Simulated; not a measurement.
# The stack of 1T-BiTeI under Bi2Te3 quintuple layer, shifted by a third of the diagonal under a gate, part 3 of 3

Aim: charge, voltage and capacitance of the stack of 1T-BiTeI under Bi2Te3 quintuple layer, shifted by a third of the diagonal in a field-effect set-up.

Plane-wave DFT, PBE-D3(BJ), built-in PAW.

So far. Step 7 (Gated layer, added electrons -2×10¹³ per cm², start …): Against the uncharged case this takes -1.70 V.

**8. Gated layer, added electrons 6×10¹³ per cm²**

input.yaml reads:

```yaml
crystal:
  lattice:
    - [4.3663297887, 0.0, 0.0]
    - [-2.1831648943, 3.7813525183, 0.0]
    - [0.0, 0.0, 57.741404308]
  atoms:
    - { symbol: I, position: [0.6666666667, 0.3333333333, 0.3784113023] }
    - { symbol: Bi, position: [0.0, 0.0, 0.4143109442] }
    - { symbol: Te, position: [0.3333333333, 0.6666666667, 0.4441985662] }
    - { symbol: Te, position: [0.6666666667, 0.3333333333, 0.4909772212] }
    - { symbol: Bi, position: [0.0, 0.0, 0.5210741211] }
    - { symbol: Te, position: [0.3333333333, 0.6666666667, 0.5562866696] }
    - { symbol: Bi, position: [0.6666666667, 0.3333333333, 0.591612723] }
    - { symbol: Te, position: [0.0, 0.0, 0.6215886977] }
  periodic: [true, true, false]
  symmetry: { detect: true }
total_charge: -0.099064
kpoints:
  mp_grid: { grid: [30, 30, 1] }
  band_path:
    path: [[0, 0, 0], [0.5, 0, 0], [0.33333333, 0.33333333, 0], [0, 0, 0]]
    npoints: 16
hamiltonian:
  xc: pbe
  dispersion: d3bj
scf:
  occupations: { method: fermi_dirac, width: 0.05 }
  convergence: { dr2_threshold: 1.0e-10 }
output:
  forces: true
  eigenvalues: true
  dos: { projected: true, e_range: [-3, 3], de: 0.01 }
  write_potential: true
  write_density: true
  volumetric_format: npy
  elf: true
external_charges:
  - { charge: 0, barrier: 10, axis: 3, height: 38.891, sigma: 0.25 }
  - { charge: 0.099064, axis: 3, height: 40.391, sigma: 0.42 }
```

Started as:

```console
dft run input.yaml --threads 4 --pin off --max-ram 12288MiB --backend cpu --events-out ev --progress --plain --runs-dir out
```

Numbers of over 12 decimals in the logs are rounded to 6 here.

The program printed:

```text
[...]
Crystal: 8 atoms, lattice volume = 953.347 Å³
Basis set: ecut = 420 eV, 18751 PW (Γ), exchange–correlation on 60×60×800 points (8 copies of the dense FFT grid, shifted against one another)
Bands: 76, of which v1, the nominal top of the filled ones, is band 63 counted from 1 (62 counted from 0)
Symmetry: 6 space group operations
[...]
k-points: 91 of 900 (time reversal used)
[...]
--- Band table (eV; the first three rows and the last of 91) ---
  k-point 0: bands = [... 59 lower, -4.3577, -4.0514, -4.0514, -3.3080, -2.6458, -2.2070, -2.2070, -2.1672, ... 9 higher]
  k-point 1: bands = [... 59 lower, -4.2729, -4.0991, -4.0421, -3.3025, -2.5751, -2.2856, -2.1886, -2.0545, ... 9 higher]
  k-point 2: bands = [... 59 lower, -4.3051, -4.0207, -3.9078, -3.3833, -2.4565, -2.2063, -2.1362, -1.9862, ... 9 higher]
  k-point 90: bands = [... 59 lower, -4.7255, -4.5620, -4.1420, -4.0202, -1.8428, -1.4907, -1.2876, -0.6047, ... 9 higher]
[key lines of the parts left out:]
SCF converged after 15 iterations
Free energy (F): -72627.838530 eV
Fermi energy:    -2.377182 eV
```

The job ended after 6.8 min (4 threads of Arm Neoverse V2, shared host; peak memory 4.9 GiB).

Running mean over a fixed 2.7 Å (it still follows the layers) of the planar mean; beyond a gate it holds the 10 eV model barrier. Table of electron's electrostatic potential energy less the Fermi level by z:

| z (Å) | electron's electrostatic potential energy less the Fermi level (eV) |
| --- | --- |
| 5.0 | 4.44 |
| 7.5 | 4.44 |
| 10.0 | 4.44 |
| 12.5 | 4.44 |
| 15.0 | 4.44 |
| 17.5 | 4.44 |
| 20.0 | 3.28 |
| 22.5 | -3.23 |
| 25.0 | -4.74 |
| 27.5 | -0.0811 |
| 30.0 | -6.11 |
| 32.5 | -2.35 |
| 35.0 | -5.33 |
| 37.5 | 1.93 |
| 40.0 | 9.94 |
| 42.5 | 10.3 |
| 45.0 | 10.3 |
| 47.5 | 10.3 |
| 50.0 | 10.3 |
| 52.5 | 10.3 |

Against the uncharged case this takes +4.18 V.

**9. Gated layer, added electrons -6×10¹³ per cm²**

Edit input.yaml of step 8 so:

```diff
@@ -16,3 +16,3 @@
   symmetry: { detect: true }
-total_charge: -0.099064
+total_charge: 0.099064
 kpoints:
@@ -38,2 +38,2 @@
   - { charge: 0, barrier: 10, axis: 3, height: 38.891, sigma: 0.25 }
-  - { charge: 0.099064, axis: 3, height: 40.391, sigma: 0.42 }
+  - { charge: -0.099064, axis: 3, height: 40.391, sigma: 0.42 }
```

The program printed:

```text
[...]
Crystal: 8 atoms, lattice volume = 953.347 Å³
Basis set: ecut = 420 eV, 18751 PW (Γ), exchange–correlation on 60×60×800 points (8 copies of the dense FFT grid, shifted against one another)
Bands: 76, of which v1, the nominal top of the filled ones, is band 63 counted from 1 (62 counted from 0)
Symmetry: 6 space group operations
[...]
k-points: 91 of 900 (time reversal used)
[...]
--- Band table (eV; the first three rows and the last of 91) ---
  k-point 0: bands = [... 59 lower, -7.7277, -7.6106, -7.6106, -6.9943, -6.2426, -5.8978, -5.7943, -5.7943, ... 9 higher]
  k-point 1: bands = [... 59 lower, -7.7505, -7.6017, -7.5790, -6.9922, -6.1567, -5.9484, -5.7760, -5.7006, ... 9 higher]
  k-point 2: bands = [... 59 lower, -7.8715, -7.5812, -7.3824, -7.0704, -6.0412, -5.8201, -5.7239, -5.6660, ... 9 higher]
  k-point 90: bands = [... 59 lower, -8.4006, -8.1694, -7.6859, -7.5875, -5.3764, -5.1087, -4.8081, -4.2510, ... 9 higher]
[key lines of the parts left out:]
SCF converged after 15 iterations
Free energy (F): -72626.942749 eV
Fermi energy:    -7.119675 eV
```

Run time: 7.7 min. Hardware: 4 threads; peak memory 5 GiB; 31 min of CPU time.

Against the uncharged case this takes -4.33 V.

**10. The series together**

This step: plane-wave DFT, PBE-D3(BJ), built-in PAW; charging by gates.

The potential behind each gate is read from every run and counted from the uncharged case.

Voltage on the gate against the layer's Fermi level, from the uncharged case. Gate voltage against added electrons:

| added electrons (10¹³ per cm²) | gate voltage (V) |
| --- | --- |
| -6.00 | -4.33 |
| -2.00 | -1.70 |
| -0.50 | -0.648 |
| 0.00 | 0 |
| 0.50 | 0.653 |
| 2.00 | 1.69 |
| 6.00 | 4.18 |

Charge step over voltage step between neighbouring densities. Table of total capacitance by added electrons:

| added electrons (10¹³ per cm²) | total capacitance (µF/cm²) |
| --- | --- |
| -4.00 | 2.44 |
| -1.25 | 2.28 |
| -0.25 | 1.24 |
| 0.25 | 1.23 |
| 1.25 | 2.33 |
| 4.00 | 2.57 |

Work function of the face away from the gate. Work function of the far face against added electrons:

| added electrons (1e13 /cm²) | work function of the far face (eV) |
| --- | --- |
| -6.00 | 5.42 |
| -2.00 | 5.37 |
| -0.50 | 5.29 |
| 0.00 | 4.97 |
| 0.50 | 4.62 |
| 2.00 | 4.51 |
| 6.00 | 4.44 |

By hand: 10¹³ electrons per cm² are 0.001 e/Å², which by Gauss's law end a field of 0.181 V/Å. At 6×10¹³ holes per cm² the field towards a gate is 1.086 V/Å, which over the 4.5 Å from the outer atoms would drop 4.89 V; the run needs 4.33 V.

**11. The same run with other settings**

This step: plane-wave DFT, PBE-D3(BJ), built-in PAW.

A run with a changed input: it repeats the earlier run at 0.5 × 10¹³ added electrons per cm² with scf.n_extra_bands to 16, scf.occupations.method from fermi_dirac to methfessel_paxton and scf.occupations.width from 0.05 to 0.001.

input.yaml, the sections that differ from step 9:

```yaml
total_charge: -0.008255
kpoints:
  mp_grid: { grid: [30, 30, 1] }
scf:
  occupations: { method: methfessel_paxton, width: 0.001 }
  convergence: { dr2_threshold: 1.0e-10 }
  n_extra_bands: 16
output:
  forces: true
  eigenvalues: true
  write_potential: true
  write_density: true
  volumetric_format: npy
external_charges:
  - { charge: 0, barrier: 10, axis: 3, height: 38.891, sigma: 0.25 }
  - { charge: 0.008255, axis: 3, height: 40.391, sigma: 0.42 }
# crystal, hamiltonian: as in step 9
```

The program printed:

```text
[...]
Crystal: 8 atoms, lattice volume = 953.347 Å³
Basis set: ecut = 420 eV, 18751 PW (Γ), exchange–correlation on 60×60×800 points (8 copies of the dense FFT grid, shifted against one another)
Bands: 80, of which v1, the nominal top of the filled ones, is band 63 counted from 1 (62 counted from 0)
Symmetry: 6 space group operations
[...]
k-points: 91 of 900 (time reversal used)
[...]
SCF iter  25: F=-72627.641063 eV  HF=-72627.641063 eV  |F-HF|=7.57e-10  |Δ(HF+E_count)|=  9.90e-10  S|Δr|=    0.00e0  Δρ=3.42e-8  dr2=2.81e-11  ethr=1.00e-12  ⟨swp⟩=9.7  Hψ=42467  notcnv=0
SCF 1 converged in 25 iterations: F = -72627.641063 eV  dr2 = 2.81e-11
[...]
SCF converged after 25 iterations
Stability not checked: this state was not tested for a lower state beside it, because cold or Methfessel-Paxton smearing, or corrected tetrahedra, fill the levels in a way that the test cannot read (fill_not_monotonic; see scf.lower_state_search)
[...]
Free energy (F): -72627.641063 eV
[...]
Internal energy: -72627.641061 eV  (E = F + TS)
E sigma→0 (E₀):  -72627.641062 eV
Entropy (-TS):   -0.000002 eV (-0.000 meV/atom)
Fermi energy:    -4.199775 eV
[...]
--- Forces (eV/Å), atoms and charges each counted from 1 ---
  atom   1  I      0.00000000     0.00000000     0.00225915
  atom   2  Bi    -0.00000000     0.00000000    -0.00477388
  atom   3  Te     0.00000000     0.00000000     0.00102618
  atom   4  Te    -0.00000000    -0.00000000     0.00960182
  atom   5  Bi     0.00000000    -0.00000000    -0.01262861
  atom   6  Te    -0.00000000     0.00000000     0.01327887
  atom   7  Bi    -0.00000000     0.00000000    -0.01547460
  atom   8  Te     0.00000000     0.00000000    -0.05887087
  external charge   1     0.00000000     0.00000000     0.06595514
  external charge   2     0.00000000     0.00000000    -0.00037261
  max |Σ_I F_I| component, the external charges' with the atoms': 5.85e-7 eV/Å
--- Band table (eV; the first three rows and the last of 91) ---
  k-point 0: bands = [... 59 lower, -5.9430, -5.6715, -5.6715, -4.9598, -4.2754, -3.8320, -3.8319, -3.8319, ... 13 higher]
  k-point 1: bands = [... 59 lower, -5.8527, -5.7024, -5.6623, -4.9556, -4.1997, -3.9262, -3.8134, -3.7013, ... 13 higher]
  k-point 2: bands = [... 59 lower, -5.9171, -5.6408, -5.4990, -5.0359, -4.0788, -3.8351, -3.7609, -3.6404, ... 13 higher]
  k-point 90: bands = [... 59 lower, -6.3645, -6.1907, -5.7486, -5.6352, -3.4393, -3.1165, -2.8791, -2.2348, ... 13 higher]
```

Wall time 8.2 min (4 threads); peak memory 4.9 GiB; 33 min of CPU time.

This step gave:

- potential beyond the upper barrier and gate, less the barrier, from the Fermi level: 3.809 eV

Force by atom:

| atom | x (eV/Å) | y (eV/Å) | z (eV/Å) | size |
| --- | --- | --- | --- | --- |
| I1 | 0.0000 | 0.0000 | 0.0023 | 0.0023 |
| Bi2 | 0.0000 | 0.0000 | -0.0048 | 0.0048 |
| Te3 | 0.0000 | 0.0000 | 0.0010 | 0.0010 |
| Te4 | 0.0000 | 0.0000 | 0.0096 | 0.0096 |
| Bi5 | 0.0000 | 0.0000 | -0.0126 | 0.0126 |
| Te6 | 0.0000 | 0.0000 | 0.0133 | 0.0133 |
| Bi7 | 0.0000 | 0.0000 | -0.0155 | 0.0155 |
| Te8 | 0.0000 | 0.0000 | -0.0589 | 0.0589 |

| quantity | this run | earlier run | difference |
| --- | --- | --- | --- |
| potential beyond the upper barrier and gate, less the barrier, from the Fermi level (eV) | 3.809 | 3.842 | -0.033 |

It moves by -0.0329 eV.

**12. The same run with other settings: scf.lower_state_search = "light"**

Another changed input: it repeats the earlier run at 0.5 × 10¹³ added electrons per cm² with scf.lower_state_search to light.

Edit input.yaml of step 11 so:

```diff
@@ -23,5 +23,5 @@
 scf:
-  occupations: { method: methfessel_paxton, width: 0.001 }
+  occupations: { method: fermi_dirac, width: 0.05 }
   convergence: { dr2_threshold: 1.0e-10 }
-  n_extra_bands: 16
+  lower_state_search: light
 output:
```

The program printed:

```text
[...]
Crystal: 8 atoms, lattice volume = 953.347 Å³
Basis set: ecut = 420 eV, 18751 PW (Γ), exchange–correlation on 60×60×800 points (8 copies of the dense FFT grid, shifted against one another)
Bands: 76, of which v1, the nominal top of the filled ones, is band 63 counted from 1 (62 counted from 0)
Symmetry: 6 space group operations
[...]
k-points: 91 of 900 (time reversal used)
[...]
SCF iter  21: F=-72627.641686 eV  HF=-72627.641686 eV  |F-HF|=1.79e-9  |Δ(HF+E_count)|=  2.91e-11  Δρ=3.81e-8  dr2=4.40e-11  ethr=1.00e-12  ⟨swp⟩=28.3  Hψ=61346  notcnv=0
SCF 1 converged in 21 iterations: F = -72627.641686 eV  dr2 = 4.40e-11
[...]
SCF converged after 21 iterations
Free energy (F): -72627.641686 eV
[...]
Internal energy: -72627.640651 eV  (E = F + TS)
E sigma→0 (E₀):  -72627.641169 eV
Entropy (-TS):   -0.001034 eV (-0.129 meV/atom)
Fermi energy:    -4.232619 eV
[...]
--- Forces (eV/Å), atoms and charges each counted from 1 ---
  atom   1  I     -0.00000000     0.00000000     0.00212848
  atom   2  Bi    -0.00000000     0.00000000    -0.00452513
  atom   3  Te     0.00000000     0.00000000     0.00098544
  atom   4  Te     0.00000000     0.00000000     0.00889637
  atom   5  Bi     0.00000000    -0.00000000    -0.01186935
  atom   6  Te    -0.00000000     0.00000000     0.01304585
  atom   7  Bi    -0.00000000     0.00000000    -0.01558599
  atom   8  Te     0.00000000     0.00000000    -0.05866063
  external charge   1     0.00000000     0.00000000     0.06595754
  external charge   2     0.00000000     0.00000000    -0.00037261
  max |Σ_I F_I| component, the external charges' with the atoms': 3.28e-8 eV/Å
--- Band table (eV; the first three rows and the last of 91) ---
  k-point 0: bands = [... 59 lower, -5.9429, -5.6715, -5.6715, -4.9598, -4.2754, -3.8320, -3.8319, -3.8319, ... 9 higher]
  k-point 1: bands = [... 59 lower, -5.8526, -5.7024, -5.6623, -4.9557, -4.1997, -3.9263, -3.8134, -3.7013, ... 9 higher]
  k-point 2: bands = [... 59 lower, -5.9171, -5.6408, -5.4990, -5.0359, -4.0789, -3.8351, -3.7609, -3.6405, ... 9 higher]
  k-point 90: bands = [... 59 lower, -6.3645, -6.1907, -5.7486, -5.6352, -3.4393, -3.1165, -2.8791, -2.2348, ... 9 higher]
```

Run time: 6.9 min. Hardware: 4 threads; peak memory 4.6 GiB.

Numbers from this step:

| Property | Result |
| --- | --- |
| energy at zero smearing | -72627.6412 eV |
| potential beyond the upper barrier and gate, less the barrier, from the Fermi level | 3.842 eV |

Force by atom:

| atom | x (eV/Å) | y (eV/Å) | z (eV/Å) | size |
| --- | --- | --- | --- | --- |
| I1 | 0.0000 | 0.0000 | 0.0021 | 0.0021 |
| Bi2 | 0.0000 | 0.0000 | -0.0045 | 0.0045 |
| Te3 | 0.0000 | 0.0000 | 0.0010 | 0.0010 |
| Te4 | 0.0000 | 0.0000 | 0.0089 | 0.0089 |
| Bi5 | 0.0000 | 0.0000 | -0.0119 | 0.0119 |
| Te6 | 0.0000 | 0.0000 | 0.0130 | 0.0130 |
| Bi7 | 0.0000 | 0.0000 | -0.0156 | 0.0156 |
| Te8 | 0.0000 | 0.0000 | -0.0587 | 0.0587 |

| quantity | this run | earlier run | difference |
| --- | --- | --- | --- |
| potential beyond the upper barrier and gate, less the barrier, from the Fermi level (eV) | 3.842 | 3.842 | 0 |

Nothing in the table moves by 0.01 in its unit.

**13. Results**

```json
{"gap with uncharged gates": "0.681 eV", "gate voltage at 6×10¹³ holes per cm²": "-4.33 V", "gate voltage at 6×10¹³ electrons per cm²": "+4.18 V", "total capacitance near 4×10¹³ holes per cm²": "2.44 µF/cm²"}
```

**Reading.** Putting 6×10¹³ holes per cm² on the layer takes -4.33 V on the gate; how far the Fermi level moves against the bands is taken for single layers without spin and with an even electron count alone. Between the first holes and the first electrons the voltage runs over 1.30 V: the drop across the plates for that charge, plus the way of the Fermi level through the region of the 0.68 eV gap. The zero of the voltage lies where the smearing puts the uncharged Fermi level. Plates 4.5 Å apart would give 1.97 µF/cm² in vacuum; the computed total runs from 1.2 to 2.57 µF/cm². A value over that of the plates means that the screening charge has its centre outside the outer atoms; a low density of states works the other way. Few carriers sample few k-points, so the slopes at the lowest densities depend on the mesh and on the temperature. The gates are charged sheets behind model barriers, not atoms. Spin-orbit coupling is left out, which matters for the bands of elements this heavy.

[Logs are printed without paths, hosts, clocks, repeated set-up lines and the standing remarks that a program may print on its own settings, such as how far it seeks lower states.]

[Hosts, paths, dates, database ids (printed as entryN), source tags and the programs' standing remarks are cut or masked in the printed files.]

[Maps of the electrostatic potential energy from the program leave out the sawtooth potential of an applied field or a dipole correction, so their vacuum need not be flat; planar profiles and work functions include it.]
